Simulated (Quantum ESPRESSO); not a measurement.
# CdH2 (invented, CdI2 type): deformation potentials from strained cells

What does a small strain do to the gap and valleys of CdH2 (invented, CdI2 type)? The cell was relaxed beforehand at this level; its volume lies 16.4 % under that of the starting entry.

Calculated with Quantum ESPRESSO 7.5; DFT PBE, scalar-relativistic, plane waves, SG15 norm-conserving pseudopotentials.

Most raw output is cut from this account.

### 1. Starting point

Symmetry: P-3m1, No. 164, trigonal system. The conventional cell has a = 3.170 Å, b = 3.170 Å, c = 5.156 Å, α = 90.00°, β = 90.00°, γ = 120.00°. Nearest to Cd lie 6 H at 2.09 Å. Nearest to H lie 3 Cd at 2.09 Å. Farther neighbours are not listed.

### 2. Ground state

The self-consistent density of the unstrained cell, on which its band runs build.

Input file scf.in:

```
 &control
    calculation='scf',
    prefix='x',
    outdir='./tmp',
    pseudo_dir='./pseudo',
    tprnfor=.true.,
    tstress=.true.,
 /
 &system
    ibrav=0,
    nat=3,
    ntyp=2,
    ecutwfc=60.0,
    occupations='fixed',
    nbnd=13,
 /
 &electrons
    conv_thr=1.0d-12,
    mixing_beta=0.7,
    electron_maxstep=100,
 /
ATOMIC_SPECIES
 Cd    112.4140  Cd.upf
 H       1.0080  H.upf
CELL_PARAMETERS angstrom
     3.169670941    0.000000000    0.000000000
    -1.584835470    2.745015557    0.000000000
     0.000000000    0.000000000    5.156278578
ATOMIC_POSITIONS crystal
 Cd     0.000000000   0.000000000   0.000000000
 H      0.333333333   0.666666667   0.197676118
 H      0.666666667   0.333333333   0.802323882
K_POINTS automatic
 9 9 4 0 0 0
```

The run is started by

```sh
> OMP_NUM_THREADS=1 mpirun -n 4 pw.x -nk 4 -in scf.in > scf.out
```

The job ended after 6.5 s (4 MPI ranks of Arm Neoverse V1, shared host; peak memory 0.09 GiB; 26 s of CPU time).

A gap read on the k-mesh alone can miss the band edges.

This step gave:

```
free energy                  : -4260.1464 eV
energy per atom              : -1420.0488 eV
volume per atom              : 14.95 Å³
pressure                     : -0.07233 GPa
gap on the ground-state mesh : 1.635 eV
```

At this level the gap is 1.63 eV on the k-mesh of the self-consistent run, which can miss the band edges.

### 3. Effective masses

Central differences along 13 directions give the curvature at each extremum. Two step lengths are used, which the caption names.

Input file bands.in:

```
 &control
  verbosity = 'high'
    calculation='bands',
    prefix='x',
    outdir='./tmp',
    pseudo_dir='./pseudo',
 /
 &system
  nbnd = 20
    ibrav=0,
    nat=3,
    ntyp=2,
    ecutwfc=60.0,
    occupations='fixed',
 /
 &electrons
  diago_full_acc = .true.
  diago_thr_init = 1.0d-9
    conv_thr=1.0d-12,
    mixing_beta=0.7,
    electron_maxstep=100,
 /
ATOMIC_SPECIES
 Cd    112.4140  Cd.upf
 H       1.0080  H.upf
CELL_PARAMETERS angstrom
     3.169670941    0.000000000    0.000000000
    -1.584835470    2.745015557    0.000000000
     0.000000000    0.000000000    5.156278578
ATOMIC_POSITIONS crystal
 Cd     0.000000000   0.000000000   0.000000000
 H      0.333333333   0.666666667   0.197676118
 H      0.666666667   0.333333333   0.802323882
K_POINTS crystal
 106
   0.333333333  0.333333333  0.000000000 1
   0.353512085  0.323243957  0.000000000 1
   0.333333333  0.350808645  0.000000000 1
   0.333333333  0.333333333  0.032825889 1
   0.347601866  0.338555979  0.000000000 1
   0.347601866  0.313842156  0.000000000 1
   0.347601866  0.326199067  0.023211409 1
   0.347601866  0.326199067 -0.023211409 1
      [... 98 more points cut here ...]
```

The run is started by

```sh
> OMP_NUM_THREADS=1 mpirun -n 4 pw.x -nk 4 -in bands.in > bands.out
```

Elapsed: 11 s, on 4 MPI ranks; peak memory 0.09 GiB; 43 s of CPU time.

This step gave:

| Item | Value |
| --- | --- |
| gap | 1.601 eV |
| least direct gap at the extrema | 2.835 eV |

Principal masses from central differences at 0.008 and 0.03 1/Å; none where several bands meet, where no mass tensor could be fitted or where the gap at the point is too small for a parabola; 0.04 and 0.08 1/Å away from Γ, extrapolated to zero step, since the plane-wave count jumps with k. Band extrema:

```csv
band,point,k1,k2,k3,valleys in the zone,degeneracy,E - E_VBM (eV),direct gap there (eV),m1 (m_e),m2 (m_e),m3 (m_e),DOS mass of one valley (m_e),conductivity mass (m_e),non-parabolicity (1/eV)
conduction,K,0.3333,0.3333,0,2,1,1.601,2.835,0.224,0.224,2.37,0.493,0.321,-
valence,Γ-K 0.71,0.2363,0.2363,0,6,1,0,3.29,0.353,0.651,2.18,0.794,0.621,-
```

The refined gap is 1.601 eV, 33 meV under the value on the ground-state mesh, which misses an extremum.

### 4. Ground state of the strained cell: uniform, +1 %

Uniform scaling of the cell gives the volume potentials and the stiffness against it.

The cell differs from the one that the last finished run ended in (a 3.170 → 3.201 Å, b 3.170 → 3.201 Å, c 5.156 → 5.208 Å).

Input file relax.in:

```
 &control
    calculation='relax',
    prefix='x',
    outdir='./tmp',
    pseudo_dir='./pseudo',
    tprnfor=.true.,
    tstress=.true.,
    forc_conv_thr=1.5d-04,
    etot_conv_thr=1.0d-06,
    nstep=40,
 /
 &system
    ibrav=0,
    nat=3,
    ntyp=2,
    ecutwfc=60.0,
    occupations='fixed',
    nbnd=13,
 /
 &electrons
    conv_thr=1.0d-10,
    mixing_beta=0.7,
    electron_maxstep=100,
 /
 &ions
 /
ATOMIC_SPECIES
 Cd    112.4140  Cd.upf
 H       1.0080  H.upf
CELL_PARAMETERS angstrom
     3.201367651    0.000000000    0.000000000
    -1.600683825    2.772465712    0.000000000
     0.000000000    0.000000000    5.207841364
ATOMIC_POSITIONS crystal
 Cd     0.000000000   0.000000000   0.000000000
 H      0.333333333   0.666666667   0.197676118
 H      0.666666667   0.333333333   0.802323882
K_POINTS automatic
 9 9 4 0 0 0
```

The run is started by

```sh
> OMP_NUM_THREADS=1 mpirun -n 4 pw.x -nk 4 -in relax.in > relax.out
```

The job ended after 24 s (4 MPI ranks; peak memory 0.14 GiB).

Relaxation path:

```csv
step,energy less that of the first step (eV),largest force (eV/Å)
1,0.0000,0.0887
2,-0.0003,0.0827
3,-0.0006,0.0761
4,-0.0011,0.0661
5,-0.0016,0.0512
6,-0.0021,0.0287
7,-0.0024,0.0001
8,-0.0024,0.0001
```

The atoms that moved most (Å):

```csv
atom,dx,dy,dz,length
H2,0.000,0.000,-0.027,0.027
H3,0.000,0.000,0.027,0.027
```

Final coordinates:

```
CELL_PARAMETERS angstrom
3.20137 0.00000 0.00000
-1.60068 2.77247 0.00000
0.00000 0.00000 5.20784
ATOMIC_POSITIONS crystal
Cd 0.00000 0.00000 0.00000
H 0.33333 0.66667 0.19253
H 0.66667 0.33333 0.80747
```

The relaxation ends 0.8 meV an atom lower, with a largest force of 1.3e-4 eV/Å.

### 5. Strained cell: uniform, +1 %

The levels at the band extrema in this cell.

Input file bands.in:

```
 &control
  verbosity = 'high'
    calculation='bands',
    prefix='x',
    outdir='./tmp',
    pseudo_dir='./pseudo',
 /
 &system
  nbnd = 17
    ibrav=0,
    nat=3,
    ntyp=2,
    ecutwfc=60.0,
    occupations='fixed',
 /
 &electrons
  diago_full_acc = .true.
  diago_thr_init = 1.0d-9
    conv_thr=1.0d-10,
    mixing_beta=0.7,
    electron_maxstep=100,
 /
 ATOMIC_SPECIES
 Cd    112.4140  Cd.upf
 H       1.0080  H.upf
CELL_PARAMETERS angstrom
     3.201367651    0.000000000    0.000000000
    -1.600683825    2.772465712    0.000000000
     0.000000000    0.000000000    5.207841364
ATOMIC_POSITIONS crystal
 Cd     0.000000000   0.000000000   0.000000000
 H      0.333333333   0.666666667   0.192534395
 H      0.666666667   0.333333333   0.807465605
K_POINTS crystal
 4
   0.333333333  0.333333333  0.000000000 1
  -0.472561171  0.236280585  0.000000000 1
  -0.236280585 -0.236280585  0.000000000 1
  -0.236280585  0.472561171  0.000000000 1
```

The run is started by

```sh
> OMP_NUM_THREADS=1 mpirun -n 4 pw.x -nk 4 -in bands.in > bands.out
```

Elapsed: 1 s, on 4 MPI ranks; peak memory 0.14 GiB; 3.7 s of CPU time.

From the highest filled level of the list; bands 1 to 11 are filled. Levels at the listed points:

```csv
k1,k2,k3,band 9 (eV),band 10 (eV),band 11 (eV),band 12 (eV),band 13 (eV),band 14 (eV)
0.3333,0.3333,0,-7.266,-1.236,-1.236,1.534,6.762,6.762
-0.4726,0.2363,0,-7.173,-3.868,0,3.199,5.327,7.274
-0.2363,-0.2363,0,-7.173,-3.868,0,3.199,5.327,7.274
-0.2363,0.4726,0,-7.173,-3.868,0,3.199,5.327,7.274
```

### 6. Ground state of the strained cell: uniform, -1 %

The same strain reversed: the difference of the two runs gives the linear term.

The cell differs from the one that the last finished run ended in (a 3.201 → 3.138 Å, b 3.201 → 3.138 Å, c 5.208 → 5.105 Å).

relax.in, as its differences from that of step 4:

```diff
@@ -30,5 +30,5 @@
 CELL_PARAMETERS angstrom
-     3.201367651    0.000000000    0.000000000
-    -1.600683825    2.772465712    0.000000000
-     0.000000000    0.000000000    5.207841364
+     3.137974232    0.000000000    0.000000000
+    -1.568987116    2.717565401    0.000000000
+     0.000000000    0.000000000    5.104715792
 ATOMIC_POSITIONS crystal
```

The run is started by

```sh
> OMP_NUM_THREADS=1 mpirun -n 4 pw.x -nk 4 -in relax.in > relax.out
```

Wall time 22 s (4 MPI ranks); peak memory 0.14 GiB; 88 s of CPU time.

The steps of the relaxation:

```csv
step,energy less that of the first step (eV),largest force (eV/Å)
1,0.0000,0.0959
2,-0.0004,0.0888
3,-0.0007,0.0810
4,-0.0012,0.0694
5,-0.0018,0.0519
6,-0.0024,0.0259
7,-0.0026,0.0001
8,-0.0026,0.0001
```

The atoms that moved most (Å):

```csv
atom,dx,dy,dz,length
H2,0.000,0.000,0.027,0.027
H3,0.000,0.000,-0.027,0.027
```

Final coordinates:

```
Cd H
1.0
     3.13797    0.00000    0.00000
    -1.56899    2.71757    0.00000
     0.00000    0.00000    5.10472
Cd H
1 2
Cartesian
  0.0000 0.0000 0.0000
  0.0000 1.8117 1.0360
  1.5690 0.9059 4.0687
```

The relaxation ends 0.9 meV an atom lower, with a largest force of 1.2e-4 eV/Å.

### 7. Strained cell: uniform, -1 %

bands.in, as its differences from that of step 5:

```diff
@@ -26,9 +26,9 @@
 CELL_PARAMETERS angstrom
-     3.201367651    0.000000000    0.000000000
-    -1.600683825    2.772465712    0.000000000
-     0.000000000    0.000000000    5.207841364
+     3.137974232    0.000000000    0.000000000
+    -1.568987116    2.717565401    0.000000000
+     0.000000000    0.000000000    5.104715792
 ATOMIC_POSITIONS crystal
  Cd     0.000000000   0.000000000   0.000000000
- H      0.333333333   0.666666667   0.192534395
- H      0.666666667   0.333333333   0.807465605
+ H      0.333333333   0.666666667   0.202945744
+ H      0.666666667   0.333333333   0.797054256
 K_POINTS crystal
```

The run is started by

```sh
> OMP_NUM_THREADS=1 mpirun -n 4 pw.x -nk 4 -in bands.in > bands.out
```

Run time: 0.96 s. Hardware: 4 MPI ranks; peak memory 0.14 GiB; 3.6 s of CPU time.

From the highest filled level of the list; bands 1 to 11 are filled. Levels at the listed points:

```csv
k1,k2,k3,band 9 (eV),band 10 (eV),band 11 (eV),band 12 (eV),band 13 (eV),band 14 (eV)
0.3333,0.3333,0,-7.335,-1.23,-1.23,1.67,6.744,6.744
-0.4726,0.2363,0,-7.239,-3.976,0,3.381,5.406,7.122
-0.2363,-0.2363,0,-7.239,-3.976,0,3.381,5.406,7.122
-0.2363,0.4726,0,-7.239,-3.976,0,3.381,5.406,7.122
```

### 8. Ground state of the strained cell: along x, +1 %

A stretch along x gives the potentials and stresses for that axis.

The cell differs from the one that the last finished run ended in (a 3.138 → 3.201 Å, b 3.138 → 3.178 Å, c 5.105 → 5.156 Å, γ 120.0 → 120.2°).

relax.in, as its differences from that of step 6:

```diff
@@ -30,5 +30,5 @@
 CELL_PARAMETERS angstrom
-     3.137974232    0.000000000    0.000000000
-    -1.568987116    2.717565401    0.000000000
-     0.000000000    0.000000000    5.104715792
+     3.201367651    0.000000000    0.000000000
+    -1.600683825    2.745015557    0.000000000
+     0.000000000    0.000000000    5.156278578
 ATOMIC_POSITIONS crystal
```

The run is started by

```sh
> OMP_NUM_THREADS=1 mpirun -n 4 pw.x -nk 4 -in relax.in > relax.out
```

Run time: 48 s. Hardware: 4 MPI ranks; peak memory 0.14 GiB; 3.2 min of CPU time.

The steps of the relaxation:

```csv
step,energy less that of the first step (eV),largest force (eV/Å)
1,0.0000,0.0296
2,0.0000,0.0275
3,-0.0001,0.0253
4,-0.0001,0.0220
5,-0.0002,0.0170
6,-0.0002,0.0095
7,-0.0003,0.0015
8,-0.0003,0.0014
```

Final coordinates:

```cif
data_structure
_symmetry_space_group_name_H-M 'P 1'
_symmetry_Int_Tables_number 1
_cell_length_a 3.2014
_cell_length_b 3.1776
_cell_length_c 5.1563
_cell_angle_alpha 90.000
_cell_angle_beta 90.000
_cell_angle_gamma 120.247
_cell_volume 45.31
loop_
_atom_site_label
_atom_site_type_symbol
_atom_site_fract_x
_atom_site_fract_y
_atom_site_fract_z
_atom_site_occupancy
Cd1 Cd 0.00000 0.00000 0.00000 1
H2 H 0.33283 0.66566 0.19604 1
H3 H 0.66717 0.33434 0.80396 1
```

First to last step the energy falls by 0.000 eV; the largest move, 0.009 Å, is that of H3 and 1 other atom alike.

### 9. Strained cell: along x, +1 %

bands.in, as its differences from that of step 7:

```diff
@@ -26,9 +26,9 @@
 CELL_PARAMETERS angstrom
-     3.137974232    0.000000000    0.000000000
-    -1.568987116    2.717565401    0.000000000
-     0.000000000    0.000000000    5.104715792
+     3.201367651    0.000000000    0.000000000
+    -1.600683825    2.745015557    0.000000000
+     0.000000000    0.000000000    5.156278578
 ATOMIC_POSITIONS crystal
  Cd     0.000000000   0.000000000   0.000000000
- H      0.333333333   0.666666667   0.202945744
- H      0.666666667   0.333333333   0.797054256
+ H      0.332828183   0.665656367   0.196035791
+ H      0.667171817   0.334343633   0.803964209
 K_POINTS crystal
```

The run is started by

```sh
> OMP_NUM_THREADS=1 mpirun -n 4 pw.x -nk 4 -in bands.in > bands.out
```

Elapsed: 1 s, on 4 MPI ranks; peak memory 0.14 GiB.

From the highest filled level of the list; bands 1 to 11 are filled. Levels at the listed points:

```csv
k1,k2,k3,band 9 (eV),band 10 (eV),band 11 (eV),band 12 (eV),band 13 (eV),band 14 (eV)
0.3333,0.3333,0,-7.303,-1.264,-1.253,1.544,6.741,6.76
-0.4726,0.2363,0,-7.216,-3.937,-0.0511,3.243,5.325,7.213
-0.2363,-0.2363,0,-7.205,-3.91,0,3.209,5.345,7.232
-0.2363,0.4726,0,-7.205,-3.91,0,3.209,5.345,7.232
```

### 10. Ground state of the strained cell: along x, -1 %

The opposite sign, so that central differences cancel the even orders.

The cell differs from the one that the last finished run ended in (a 3.201 → 3.138 Å, b 3.178 → 3.162 Å, γ 120.2 → 119.8°).

relax.in, as its differences from that of step 8:

```diff
@@ -30,4 +30,4 @@
 CELL_PARAMETERS angstrom
-     3.201367651    0.000000000    0.000000000
-    -1.600683825    2.745015557    0.000000000
+     3.137974232    0.000000000    0.000000000
+    -1.568987116    2.745015557    0.000000000
      0.000000000    0.000000000    5.156278578
```

The run is started by

```sh
> OMP_NUM_THREADS=1 mpirun -n 4 pw.x -nk 4 -in relax.in > relax.out
```

The job ended after 48 s (4 MPI ranks; peak memory 0.14 GiB).

Relaxation path:

```csv
step,energy less that of the first step (eV),largest force (eV/Å)
1,0.0000,0.0301
2,0.0000,0.0279
3,-0.0001,0.0256
4,-0.0001,0.0221
5,-0.0002,0.0169
6,-0.0002,0.0091
7,-0.0003,0.0018
8,-0.0003,0.0017
```

Final coordinates:

```cif
data_structure
_symmetry_space_group_name_H-M 'P 1'
_symmetry_Int_Tables_number 1
_cell_length_a 3.1380
_cell_length_b 3.1618
_cell_length_c 5.1563
_cell_angle_alpha 90.000
_cell_angle_beta 90.000
_cell_angle_gamma 119.751
_cell_volume 44.42
loop_
_atom_site_label
_atom_site_type_symbol
_atom_site_fract_x
_atom_site_fract_y
_atom_site_fract_z
_atom_site_occupancy
Cd1 Cd 0.00000 0.00000 0.00000 1
H2 H 0.33374 0.66749 0.19933 1
H3 H 0.66626 0.33251 0.80067 1
```

First to last step the energy falls by 0.000 eV; the largest move, 0.009 Å, is that of H3 and 1 other atom alike.

### 11. Strained cell: along x, -1 %

bands.in, as its differences from that of step 9:

```diff
@@ -26,4 +26,4 @@
 CELL_PARAMETERS angstrom
-     3.201367651    0.000000000    0.000000000
-    -1.600683825    2.745015557    0.000000000
+     3.137974232    0.000000000    0.000000000
+    -1.568987116    2.745015557    0.000000000
      0.000000000    0.000000000    5.156278578
@@ -31,4 +31,4 @@
  Cd     0.000000000   0.000000000   0.000000000
- H      0.332828183   0.665656367   0.196035791
- H      0.667171817   0.334343633   0.803964209
+ H      0.333743628   0.667487256   0.199329102
+ H      0.666256372   0.332512744   0.800670898
 K_POINTS crystal
```

The run is started by

```sh
> OMP_NUM_THREADS=1 mpirun -n 4 pw.x -nk 4 -in bands.in > bands.out
```

Elapsed: 1 s, on 4 MPI ranks; peak memory 0.14 GiB.

From the highest filled level of the list; bands 1 to 11 are filled. Levels at the listed points:

```csv
k1,k2,k3,band 9 (eV),band 10 (eV),band 11 (eV),band 12 (eV),band 13 (eV),band 14 (eV)
0.3333,0.3333,0,-7.346,-1.265,-1.254,1.614,6.693,6.709
-0.4726,0.2363,0,-7.243,-3.955,0,3.291,5.358,7.135
-0.2363,-0.2363,0,-7.254,-3.984,-0.0521,3.32,5.338,7.119
-0.2363,0.4726,0,-7.254,-3.984,-0.0521,3.32,5.338,7.119
```

### 12. Ground state of the strained cell: along z, +1 %

A stretch along z gives the potentials and stresses for that axis.

The cell differs from the one that the last finished run ended in (a 3.138 → 3.170 Å, b 3.162 → 3.170 Å, c 5.156 → 5.208 Å, γ 119.8 → 120.0°).

relax.in, as its differences from that of step 10:

```diff
@@ -30,5 +30,5 @@
 CELL_PARAMETERS angstrom
-     3.137974232    0.000000000    0.000000000
-    -1.568987116    2.745015557    0.000000000
-     0.000000000    0.000000000    5.156278578
+     3.169670941    0.000000000    0.000000000
+    -1.584835470    2.745015557    0.000000000
+     0.000000000    0.000000000    5.207841364
 ATOMIC_POSITIONS crystal
```

The run is started by

```sh
> OMP_NUM_THREADS=1 mpirun -n 4 pw.x -nk 4 -in relax.in > relax.out
```

It took 23 s on 4 MPI ranks; peak memory 0.14 GiB.

### 13. Strained cell: along z, +1 %

bands.in, as its differences from that of step 11:

```diff
@@ -26,9 +26,9 @@
 CELL_PARAMETERS angstrom
-     3.137974232    0.000000000    0.000000000
-    -1.568987116    2.745015557    0.000000000
-     0.000000000    0.000000000    5.156278578
+     3.169670941    0.000000000    0.000000000
+    -1.584835470    2.745015557    0.000000000
+     0.000000000    0.000000000    5.207841364
 ATOMIC_POSITIONS crystal
  Cd     0.000000000   0.000000000   0.000000000
- H      0.333743628   0.667487256   0.199329102
- H      0.666256372   0.332512744   0.800670898
+ H      0.333333333   0.666666667   0.195716690
+ H      0.666666667   0.333333333   0.804283310
 K_POINTS crystal
```

The run is started by

```sh
> OMP_NUM_THREADS=1 mpirun -n 4 pw.x -nk 4 -in bands.in > bands.out
```

Run time: 1 s. Hardware: 4 MPI ranks; peak memory 0.14 GiB.

(Part 1 of 2 ends here.)

[Launcher and loader lines and one remark on files are left out of these logs.]

[Logs are printed without paths, hosts, clocks, repeated set-up lines and the standing remarks that a program may print on its own settings, such as how far it seeks lower states.]

[Hosts, paths, dates, database ids (printed as entryN), source tags and the programs' standing remarks are cut or masked in the printed files.]
